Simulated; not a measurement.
# SiC/NbB2: a contact from a semiconductor to a metal

Is SiC/NbB2 a contact for electrons or for holes? The semiconductor is SiC zinc blende(111), undoped, with its far face capped by hydrogen, and the metal is NbB2 AlB2(0001), with SiC wurtzite(0001) between them (whole bilayers). After relaxation the nearest pair at the metal is B–Si at 2.87 Å, at a slant, too long for a bond. The common net has a side of 3.09 Å, which strains the semiconductor by -0.2 %, the layer between by +0.0 % and the metal by -0.6 %, against typed lattice constants near PBE's. The first steps treat the bulk crystals alone.

Program: an electronic-structure code. Level of theory: PBE DFT, plane waves, PAW files; PAW set soft_1, in the first sound run; inputs show where later runs differ. Results are calculated unless marked as measured.

This is a report of a sequence of runs, with most program output left out.

### 1. The structure

The structure is trigonal, space group R3m (No. 160). Conventional cell: a = 3.090 Å, b = 3.090 Å, c = 7.599 Å, α = 90.00°, β = 90.00°, γ = 120.00°. Si has 4 C at 1.89 to 1.90 Å nearest. Nearest to C lie 4 Si at 1.89 to 1.90 Å. Farther neighbours are not listed.

### 2. The strained electrode, 6 atoms, electrode SiC zinc blende(111)

The electrode is held to the junction's net and relaxed along the normal; its spacing is used for the ideal lead layers.

input.yaml

```yaml
crystal:
  lattice:
    - [3.09, 0.0, 0.0]
    - [-1.545, 2.6760184977, 0.0]
    - [0.0, 0.0, 7.5986039995]
  atoms:
    - { symbol: Si, position: [0.0, 0.0, 0.0] }
    - { symbol: C, position: [0.0, 0.0, 0.25] }
    - { symbol: Si, position: [0.3333333333, 0.6666666667, 0.3333333333] }
    - { symbol: C, position: [0.3333333333, 0.6666666667, 0.5833333333] }
    - { symbol: Si, position: [0.6666666667, 0.3333333333, 0.6666666667] }
    - { symbol: C, position: [0.6666666667, 0.3333333333, 0.9166666667] }
kpoints:
  mp_grid: { grid: [12, 12, 4] }
scf:
  occupations: { method: fermi_dirac, width: 0.1 }
  max_iter: 150
hamiltonian:
  xc: pbe
  pseudopotentials: { kind: paw, paw: { folder: soft_1 } }
relax:
  f_tol: 0.01
  max_steps: 40
  cell: { fix: [a, b, angles] }
```

On the command line:

```sh
$ dft run input.yaml --threads 4 --pin off --max-ram 10240MiB --backend cpu --events-out ev --progress --plain --runs-dir out
```

It took 15 s on 4 threads of Arm Neoverse N1, shared host; peak memory 0.42 GiB; 55 s of CPU time.

Step by step:

```tsv
step	energy less that of the first step (eV)	largest force component (eV/Å)	pressure (GPa)	volume (Å³)
1	0.0000	0.0341	0.60	62.83
2	-0.0002	0.0284	0.78	62.78
3	-0.0003	0.0097	0.88	62.75
4*	-0.0002	0.0097	0.88	62.75
```

Relaxation steps marked * repeat the geometry before them on a plane-wave basis chosen anew for their cell, so energy and pressure can jump there.

Forces are held to the 18 operations that the run works with; a distortion that breaks them can't arise in this run.

```tsv
cell as run	before	after	change
a (Å)	3.090	3.090	+0.0 %
b (Å)	3.090	3.090	+0.0 %
c (Å)	7.599	7.589	-0.1 %
volume (Å³/atom)	10.47	10.46	-0.1 %
```

Final coordinates:

```xyz
6
Lattice="3.0900 0.0000 0.0000 -1.5450 2.6760 0.0000 0.0000 0.0000 7.5889" Properties=species:S:1:pos:R:3 pbc="T T T"
Si    0.0000    0.0000    0.0004
C     0.0000    0.0000    1.8969
Si    0.0000    1.7840    2.5300
C     0.0000    1.7840    4.4265
Si    1.5450    0.8920    5.0596
C     1.5450    0.8920    6.9561
```

This step gave:

| Property | Result |
| --- | --- |
| free energy | -2661.4877 eV |
| Fermi energy | 10.12 eV |
| pressure | 0.8770 GPa |

### 3. The strained electrode, 3 atoms, electrode NbB2 AlB2(0001)

System of this step: NbB2. It takes space group P6/mmm (No. 191, hexagonal). Conventional cell: a = 3.090 Å, b = 3.090 Å, c = 3.335 Å, α = 90.00°, β = 90.00°, γ = 120.00°. Nb has 12 B at 2.44 Å nearest. B has 3 B at 1.78 Å and 6 Nb at 2.44 Å nearest. Farther neighbours are not listed.

input.yaml, the sections that differ from step 2:

```yaml
crystal:
  lattice:
    - [3.09, 0.0, 0.0]
    - [-1.545, 2.6760184977, 0.0]
    - [0.0, 0.0, 3.3349453376]
  atoms:
    - { symbol: Nb, position: [0.0, 0.0, 0.0] }
    - { symbol: B, position: [0.3333333333, 0.6666666667, 0.5] }
    - { symbol: B, position: [0.6666666667, 0.3333333333, 0.5] }
kpoints:
  mp_grid: { grid: [12, 12, 9] }
# scf, hamiltonian, relax: as in step 2
```

It took 4.9 s on 4 threads; peak memory 0.34 GiB; 16 s of CPU time.

The steps of the relaxation:

```tsv
step	energy less that of the first step (eV)	largest force component (eV/Å)	pressure (GPa)	volume (Å³)
1	0.0000	0.0000	3.10	27.58
2	-0.0004	0.0000	1.73	27.71
3	-0.0005	0.0000	2.02	27.68
4*	-0.0006	0.0000	2.02	27.68
```

Relaxation steps marked * repeat the geometry before them on a plane-wave basis chosen anew for their cell, so energy and pressure can jump there.

The run keeps the 24 symmetry operations that it works with, so distortions that break them were not tested.

```tsv
conventional cell, symmetrised	before	after	change
a (Å)	3.090	3.090	+0.0 %
b (Å)	3.090	3.090	+0.0 %
c (Å)	3.335	3.348	+0.4 %
volume (Å³/atom)	9.19	9.23	+0.4 %
```

The relaxed structure:

```
Nb B
1.0
     3.09000    0.00000    0.00000
    -1.54500    2.67602    0.00000
     0.00000    0.00000    3.34795
Nb B
1 2
Direct
  0.00000 0.00000 0.00000
  0.33333 0.66667 0.50000
  0.66667 0.33333 0.50000
```

Numbers from this step:

| Property | Result |
| --- | --- |
| free energy | -4866.3561 eV |
| Fermi energy | 18.44 eV |
| pressure | 2.022 GPa |

The cell grew by 0.4 % in volume.

### 4. Relaxing the interfaces

System of this step: SiC/NbB2. The cell holds 23 atoms: 7 C, 7 Si, 6 B, 2 Nb and 1 H. Its edges and angles: a = 3.090 Å, b = 3.090 Å, c = 39.617 Å, α = 90.0°, β = 90.0°, γ = 120.0°. Vacuum lies along c.

The bonds at the contact set its dipole, and with it the barrier heights, so the interface is relaxed first in a short slab. The dipole correction removes the field between the unlike outer faces.

input.yaml

```yaml
crystal:
  lattice:
    - [3.09, 0.0, 0.0]
    - [-1.545, 2.6760184977, 0.0]
    - [0.0, 0.0, 39.6174536749]
  atoms:
    - { symbol: C, position: [0.0, 0.0, 0.201931201] }
    - { symbol: Si, position: [0.33333333, 0.66666667, 0.2179144846] }
    - { symbol: C, position: [0.33333333, 0.66666667, 0.2658643356] }
    - { symbol: Si, position: [0.66666667, 0.33333333, 0.2818476193] }
    - { symbol: C, position: [0.66666667, 0.33333333, 0.3297974702] }
    - { symbol: Si, position: [0.0, 0.0, 0.3457807539] }
    - { symbol: C, position: [0.0, 0.0, 0.3942442421] }
    - { symbol: Si, position: [0.33333333, 0.66666667, 0.4099850317] }
    - { symbol: C, position: [0.33333333, 0.66666667, 0.4582311914] }
    - { symbol: Si, position: [0.0, 0.0, 0.473971981] }
    - { symbol: C, position: [0.0, 0.0, 0.5222181408] }
    - { symbol: Si, position: [0.33333333, 0.66666667, 0.5379589303] }
    - { symbol: C, position: [0.33333333, 0.66666667, 0.5862050901] }
    - { symbol: Si, position: [0.0, 0.0, 0.6019458796] }
    - { symbol: B, position: [0.33333333, 0.66666667, 0.6297114197] }
    - { symbol: B, position: [0.66666667, 0.33333333, 0.6297114197] }
    - { symbol: Nb, position: [0.0, 0.0, 0.6718007646] }
    - { symbol: B, position: [0.33333333, 0.66666667, 0.7138901094] }
    - { symbol: B, position: [0.66666667, 0.33333333, 0.7138901094] }
    - { symbol: Nb, position: [0.0, 0.0, 0.7559794542] }
    - { symbol: B, position: [0.33333333, 0.66666667, 0.798068799] }
    - { symbol: B, position: [0.66666667, 0.33333333, 0.798068799] }
    - { symbol: H, position: [0.0, 0.0, 0.1741656608] }
kpoints:
  mp_grid: { grid: [8, 8, 1] }
scf:
  occupations: { method: fermi_dirac, width: 0.1 }
  max_iter: 150
hamiltonian:
  xc: pbe
  pseudopotentials: { kind: paw, paw: { folder: soft_1 } }
efield:
  axis: 3
  dipole_correction: true
relax:
  f_tol: 0.04
  max_steps: 60
output:
  forces: true
```

It took 2.7 min on 4 threads; peak memory 0.9 GiB.

Step by step:

```tsv
step	energy less that of the first step (eV)	largest force component (eV/Å)
1	0.0000	4.6990
2	-0.8502	2.5780
3	-1.5782	1.7608
4	-2.3004	1.7515
5	-2.8880	0.9976
6	-3.2440	0.5576
7	-3.3966	0.2721
8	-3.4093	0.3974
9	-3.4145	0.1236
10	-3.4157	0.0084
```

Forces are held to the 6 operations that the run works with; a distortion that breaks them can't arise in this run.

The atoms that moved most (Å):

```tsv
atom	dx	dy	dz	length
Nb17	0.000	0.000	0.842	0.842
B15	0.000	0.000	0.824	0.824
B18	0.000	0.000	0.816	0.816
B19	0.000	0.000	0.806	0.806
Nb20	0.000	0.000	0.786	0.786
B22	0.000	0.000	0.774	0.774
B21	0.000	0.000	0.773	0.773
B16	0.000	0.000	0.757	0.757
```

The relaxed structure:

```cif
data_structure
_symmetry_space_group_name_H-M 'P 1'
_symmetry_Int_Tables_number 1
_cell_length_a 3.0900
_cell_length_b 3.0900
_cell_length_c 39.6175
_cell_angle_alpha 90.000
_cell_angle_beta 90.000
_cell_angle_gamma 120.000
_cell_volume 327.59
loop_
_atom_site_label
_atom_site_type_symbol
_atom_site_fract_x
_atom_site_fract_y
_atom_site_fract_z
_atom_site_occupancy
C1 C 0.00000 0.00000 0.19216 1
Si2 Si 0.33333 0.66667 0.20725 1
C3 C 0.33333 0.66667 0.25508 1
Si4 Si 0.66667 0.33333 0.27111 1
C5 C 0.66667 0.33333 0.31897 1
Si6 Si 0.00000 0.00000 0.33495 1
C7 C 0.00000 0.00000 0.38281 1
Si8 Si 0.33333 0.66667 0.39891 1
C9 C 0.33333 0.66667 0.44691 1
Si10 Si 0.00000 0.00000 0.46300 1
C11 C 0.00000 0.00000 0.51101 1
Si12 Si 0.33333 0.66667 0.52712 1
C13 C 0.33333 0.66667 0.57539 1
Si14 Si 0.00000 0.00000 0.59212 1
B15 B 0.33333 0.66667 0.65050 1
B16 B 0.66667 0.33333 0.64882 1
Nb17 Nb 0.00000 0.00000 0.69306 1
B18 B 0.33333 0.66667 0.73448 1
B19 B 0.66667 0.33333 0.73424 1
Nb20 Nb 0.00000 0.00000 0.77583 1
B21 B 0.33333 0.66667 0.81757 1
B22 B 0.66667 0.33333 0.81761 1
H23 H 0.00000 0.00000 0.16425 1
```

Numbers from this step:

* free energy: -16268.0705 eV
* Fermi energy: 6.809 eV

The largest force component on a free atom ends at 0.0084 eV/Å. At one or more of this run's solves the program warned of density in the dipole ramp over its bound, where dipole, forces and levels can be off.

### 5. T(E) from the semiconductor into the metal, atomic planes in the barrier 8, gap between the electrodes 12.47 Å

This step: PBE DFT, plane waves, PAW files; ballistic transmission by layer matching between semi-infinite leads; PAW set soft_1.

System of this step: SiC/NbB2. The cell holds 41 atoms: 11 C, 11 Si, 12 B, 6 Nb and 1 H. Cell: a = 3.090 Å, b = 3.090 Å, c = 61.800 Å, α = 90.0°, β = 90.0°, γ = 120.0°. Regions: left electrode, 14 atoms (7 C and 7 Si); barrier, 8 atoms (4 C and 4 Si); right electrode, 18 atoms (12 B and 6 Nb). Vacuum lies along c.

The semiconductor is one lead and the metal the other. The lead's open channels mark its band edges against the Fermi level.

input.yaml

```yaml
crystal:
  lattice:
    - [3.09, 0.0, 0.0]
    - [-1.545, 2.6760184977, 0.0]
    - [0.0, 0.0, 61.799749681]
  atoms:
    - { symbol: C, position: [0.66666667, 0.33333333, 0.1310684921] }
    - { symbol: Si, position: [0.0, 0.0, 0.1413136169] }
    - { symbol: C, position: [0.0, 0.0, 0.1720012601] }
    - { symbol: Si, position: [0.33333333, 0.66666667, 0.182246385] }
    - { symbol: C, position: [0.33333333, 0.66666667, 0.2129340282] }
    - { symbol: Si, position: [0.66666667, 0.33333333, 0.2231791531] }
    - { symbol: C, position: [0.66666667, 0.33333333, 0.2538667963] }
    - { symbol: Si, position: [0.0, 0.0, 0.2641119211] }
[... 29 atom lines left out ...]
    - { symbol: B, position: [0.33333333, 0.66666667, 0.8596438683] }
    - { symbol: B, position: [0.66666667, 0.33333333, 0.8596438683] }
    - { symbol: Nb, position: [0.0, 0.0, 0.8867309328] }
    - { symbol: H, position: [0.66666667, 0.33333333, 0.1132690672] }
kpoints:
  mp_grid: { grid: [12, 12, 1] }
scf:
  occupations: { method: fermi_dirac, width: 0.1 }
  max_iter: 150
hamiltonian:
  xc: pbe
  pseudopotentials: { kind: paw, paw: { folder: soft_1 } }
efield:
  axis: 3
  dipole_correction: true
output:
  transmission:
    kmesh: [18, 18]
    e_range: [-2.5, 2.5]
    de: 0.05
    leads: [[5, 7], [31, 34]]
  dos: { projected: true, e_range: [-6, 5], de: 0.05 }
  write_potential: true
  write_density: true
  volumetric_format: npy
  elf: true
```

Run time: 7.9 min. Hardware: 4 threads; peak memory 2.7 GiB.

This step gave:

```yaml
free_energy: -38968.9224 eV
fermi_energy: 9.937 eV
level_to_which_the_leads_are_filled: 0 eV from the Fermi level
transmission_at_the_fermi_level_a_spin_zone_mean: 0
channels_of_the_lower_lead: 0
channels_of_the_upper_lead: 1.330
potential_step_in_the_lower_lead: 14.3 meV
potential_step_in_the_upper_lead: 17.6 meV
```

One spin. Transmission, zone mean against energy, zero at the Fermi level:

```tsv
energy (eV)	transmission, zone mean
-2.400	0.124
-2.350	0.133
-2.200	0.0683
-2.000	0.0706
-1.800	0.0575
-1.600	0.0387
-1.400	0.00789
-1.200	0
-1.000	0
-0.800	0
-0.600	0
-0.400	0
-0.200	0
0.000	0
0.200	0
0.400	7.5e-8
0.600	5.9e-4
0.800	9.1e-4
1.000	0.00191
1.200	0.00592
1.400	0.0126
1.600	0.0201
1.800	0.0469
2.000	0.0677
2.200	0.115
2.350	0.157
2.400	0.145
```

One spin. Table of open channels, zone mean by energy, zero at the Fermi level:

```tsv
energy (eV)	lower lead	upper lead
-2.50	1.28	0.546
-2.35	1.09	0.528
-2.25	0.972	0.343
-2.10	0.75	0.231
-1.95	0.583	0.231
-1.80	0.435	0.225
-1.70	0.380	0.225
-1.55	0.287	0.324
-1.40	0.120	0.509
-1.30	0.00617	0.491
-1.15	0	0.608
-1.00	0	0.756
-0.90	0	0.830
-0.75	0	0.904
-0.60	0	1.03
-0.45	0	0.997
-0.35	0	1.03
-0.20	0	1.24
-0.05	0	1.33
0.00	0	1.33
0.05	0	1.38
0.20	0.00926	1.55
0.35	0.0648	1.69
0.45	0.0648	1.74
0.60	0.120	1.81
0.75	0.139	2.00
0.90	0.176	1.98
1.00	0.176	2.00
1.15	0.231	2.03
1.30	0.306	1.79
1.40	0.343	1.83
1.55	0.343	1.65
1.70	0.435	1.73
1.80	0.472	1.69
1.95	0.528	1.82
2.10	0.602	1.50
2.25	0.602	1.90
2.35	0.639	1.88
2.50	0.75	1.95
```

Projected DOS an atom over height of the atomic layer and energy from the Fermi level. Layers: H C Si C Si C Si C Si C Si C Si C Si C Si C Si C Si C Si B2 Nb B2 Nb B2 Nb B2 Nb B2 Nb B2 Nb; projections on atoms miss part of the total, and the computed bands can run out at the top of the range; a column is the mean of 3 neighbouring layers, the last of those left over.

Values in states/eV, 22 rows by 12 columns, each cell a mean:
```
0.26 0.26 0.33 0.27 0.33 0.27 0.32 0.29 0.44 0.37 0.39 0.26
0.26 0.27 0.34 0.29 0.33 0.28 0.39 0.30 0.40 0.29 0.41 0.38
0.25 0.30 0.35 0.28 0.29 0.26 0.31 0.23 0.43 0.31 0.53 0.76
0.19 0.20 0.26 0.24 0.30 0.25 0.29 0.30 0.80 0.42 0.56 0.62
0.17 0.15 0.16 0.14 0.17 0.23 0.27 0.19 1.06 0.68 1.18 0.76
0.09 0.13 0.16 0.13 0.16 0.16 0.15 0.16 1.01 0.64 0.91 0.47
0.03 0.08 0.08 0.08 0.10 0.09 0.08 0.23 0.81 0.44 0.80 0.79
0.02 0.06 0.08 0.07 0.08 0.04 0.02 0.13 0.67 0.49 0.83 0.98
0.01 0.03 0.04 0.03 0.04 0.02 0.01 0.14 0.64 0.47 0.70 0.74
0.00 0.01 0.02 0.02 0.01 0.01 0.03 0.24 0.57 0.38 0.59 0.82
0.00 0.00 0.00 0.00 0.00 0.01 0.03 0.24 0.46 0.30 0.48 0.95
0.00 0.00 0.00 0.00 0.00 0.00 0.01 0.06 0.25 0.21 0.31 0.91
0.05 0.04 0.02 0.04 0.02 0.06 0.06 0.12 0.21 0.10 0.20 0.49
0.17 0.24 0.17 0.28 0.16 0.24 0.21 0.51 0.34 0.09 0.15 0.16
0.24 0.46 0.33 0.47 0.30 0.41 0.26 0.34 0.28 0.12 0.24 0.36
0.33 0.65 0.43 0.61 0.45 0.61 0.37 0.41 0.38 0.19 0.35 0.50
0.32 0.61 0.42 0.60 0.44 0.71 0.53 0.41 0.43 0.31 0.49 0.44
0.35 0.63 0.47 0.58 0.44 0.63 0.55 0.47 0.71 0.54 0.70 0.46
0.31 0.65 0.53 0.63 0.51 0.54 0.43 0.44 0.77 0.65 0.76 0.48
0.32 0.52 0.39 0.48 0.40 0.48 0.35 0.40 0.73 0.76 0.79 0.45
0.33 0.39 0.34 0.42 0.37 0.41 0.33 0.36 0.45 0.47 0.51 0.32
0.37 0.32 0.32 0.37 0.32 0.34 0.31 0.29 0.42 0.40 0.44 0.31
```
Columns: height of the atomic layer (Å) from 7.94 to 54.0 (not evenly spaced); rows upwards: energy from the Fermi level (eV) from -6 to 5.

Electrostatic potential energy in the ca plane at fractional y = 0.333, with atoms of C and Si and B and H within 0.2 Å of it. With pseudopotentials it is smooth inside the atoms' cores, unlike the true potential.

Ten even steps from '0' (-27 eV) to '9' (12 eV), each cell a mean:
```
99998899999889999988999976788878876688778876
99999999999999999999999710279999830158999840
99999999999999999999999500069999710048999720
99999999999999999999999721389999830168888851
99998889999888999988899987888778877788778887
99987789998778999877899998887546788887546788
89876678987667898766789998886435788886435788
99987789998778999877899998887556888887546788
```
Columns run along c (16.0 Å, from fractional 0.44 to 0.70 of the cell; values clipped at the 3rd and 97th percentile), rows up along a (3.1 Å). Atoms in or near the plane, at fractional coordinates: B at (0.59, 0.67), B at (0.64, 0.67), B at (0.70, 0.67).

Valence density in the ca plane at fractional y = 0.333, with atoms of C and Si and B and H within 0.2 Å of it. It is the smooth field of the valence electrons, not physical close to the nuclei.

Ten even steps from '0' (0.0 e/Å³) to '9' (1.8 e/Å³), each cell a mean:
```
00000000000000000001235421001111000122211235
00000000000000000014579841000000000111113579
00000000000000000039999841000000000110024699
00000000000000000013568731000000000121113478
00000000000000000000124421001111001122211234
00000000000000000000012211112332111222110012
00000000000000000000001111113443111222100001
00000000000000000000012211112332111122110112
```
Columns run along c (16.0 Å, from fractional 0.00 to 0.26 of the cell), rows up along a (3.1 Å). Atoms in or near the plane, at fractional coordinates: C at (0.13, 0.67), Si at (0.22, 0.67), C at (0.25, 0.67), H at (0.11, 0.67).

ELF in the ca plane at fractional y = 0.333, with atoms of C and Si and B and H within 0.2 Å of it. It is the smooth field of the valence electrons, not physical close to the nuclei.

Values in units of 1e-1, 5 rows by 16 columns, each cell a mean:
```
0.0 0.0 0.0 0.0 0.1 4.1 8.2 6.9 6.8 1.4 3.5 1.8 4.4 4.7 6.5 7.4
0.0 0.0 0.0 0.0 0.4 6.9 9.9 4.7 5.1 0.5 0.7 0.6 2.3 3.1 8.3 3.3
0.0 0.0 0.0 0.0 0.1 4.2 8.2 6.8 6.7 1.3 3.4 1.8 4.4 4.7 6.6 7.3
0.0 0.0 0.0 0.0 0.0 0.3 1.3 4.2 4.9 4.4 8.2 4.3 5.5 6.1 2.1 5.5
0.0 0.0 0.0 0.0 0.0 0.2 1.1 4.1 4.8 4.5 8.3 4.3 5.5 6.1 1.9 5.4
```
Columns run along c (16.0 Å, from fractional 0.01 to 0.27 of the cell), rows up along a (3.1 Å). Atoms in or near the plane, at fractional coordinates: C at (0.13, 0.67), Si at (0.22, 0.67), C at (0.25, 0.67), H at (0.11, 0.67).

The semiconductor's channels close between -1.30 and +0.10 eV. In the worse lead the potential repeats within 18 meV, which the program lets pass. At one or more of this run's solves the program warned of density in the dipole ramp over its bound, where dipole, forces and levels can be off.

(Continued in part 2 of 2.)

[Logs are printed without paths, hosts, clocks, repeated set-up lines and the standing remarks that a program may print on its own settings, such as how far it seeks lower states.]

[Hosts, paths, dates, database ids (printed as entryN), source tags and the programs' standing remarks are cut or masked in the printed files.]
